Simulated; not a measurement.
# 1T-NiS2 under Hf2CF2 MXene, AC: dipole of the cell against applied field, fitted and tested on a withheld row

System: 1T-NiS2 under Hf2CF2 MXene, AC, 2 S, 1 Ni, 2 F, 2 Hf and 1 C in the cell. Cell as run: a = 3.282, b = 3.282, c = 28.000 Å, angles 90.0, 90.0, 120.0°, 8 atoms. From the study “Stack of 1T-NiS2 under Hf2CF2 MXene, shifted by two thirds of the diagonal in a perpendicular field”.

Method: plane-wave DFT, PBE-D3(BJ), built-in PAW; response to a field along the normal, atoms held. The program's warnings: vacuum below Fermi and xc potential rough in thin density. There is no gap over 0.03 eV, with or without the field. The main runs have no spin polarisation; a magnetic state could lie lower and would change these results. Spin-orbit coupling is left out, which matters for the bands of elements this heavy.

Results; the value marked ? is withheld:

| applied field (V/Å) | dipole of the cell (e·Å) |
| --- | --- |
| -0.3 | -0.0862 |
| -0.1 | 0.0286 |
| 0 | 0.0860 |
| 0.1 | ? |
| 0.5 | 0.3738 |

Q: Choose a law, fit it, and give the withheld dipole of the cell (applied field = 0.1 V/Å).

**Law.** In a weak field the induced dipole is proportional to the field, so the points should lie on a straight line whose intercept is the permanent dipole. In symbols, p = c0 + c1 F, with dipole of the cell in e·Å.

**Fit.** Least squares on 4 rows: the means are 0.025 for F and 0.10055 for the value; the sums about the means are Sxx = 0.3475 and Sxy = 0.199845. So c1 = Sxy/Sxx = 0.575094 and c0 = 0.10055 − c1 × 0.025 = 0.086173.

| applied field (V/Å) | computed | fit | computed − fit |
| --- | --- | --- | --- |
| -0.3 | -0.0862 | -0.08636 | 0.00016 |
| -0.1 | 0.0286 | 0.02866 | -0.00006 |
| 0 | 0.0860 | 0.08617 | -0.00017 |
| 0.5 | 0.3738 | 0.37372 | 0.00008 |

The slope, 0.575 e Å²/V, is the response of the cell; times 14.40 eV Å it is a polarisability volume α of 8.28 Å³. Over the cell's area of 9.326 Å², 4πα/A = 11.2 Å, which in a slab model is d (1 − 1/ε).

**Prediction.** At applied field = 0.1 V/Å the law predicts 0.14368 e·Å. The computed value is 0.1435 e·Å, 0.00018 below the prediction (0.1 % of it). The row lies between fitted rows, so this is an interpolation. The miss is 1.4 times the rms residual of the fit, 0.00013.

Wall times in the study that this comes from, which may hold more runs than are used here (PBE-D3(BJ), Hf2NiCS2F2, 8 atoms, k-mesh 18×18×1, cutoff 420 eV), all on 4 threads of Intel Xeon Platinum 8259CL at 2.50GHz (Skylake/Cascade Lake), shared host:

| run | runs | wall time |
| --- | --- | --- |
| SCF, bands and DOS | 2 | 54 to 59 s each |
| SCF and bands | 3 | 33 to 35 s each |

[Hosts, paths, dates, database ids (printed as entryN), source tags and the programs' standing remarks are cut or masked in the printed files.]

[Maps of the electrostatic potential energy from the program leave out the sawtooth potential of an applied field or a dipole correction, so their vacuum need not be flat; planar profiles and work functions include it.]
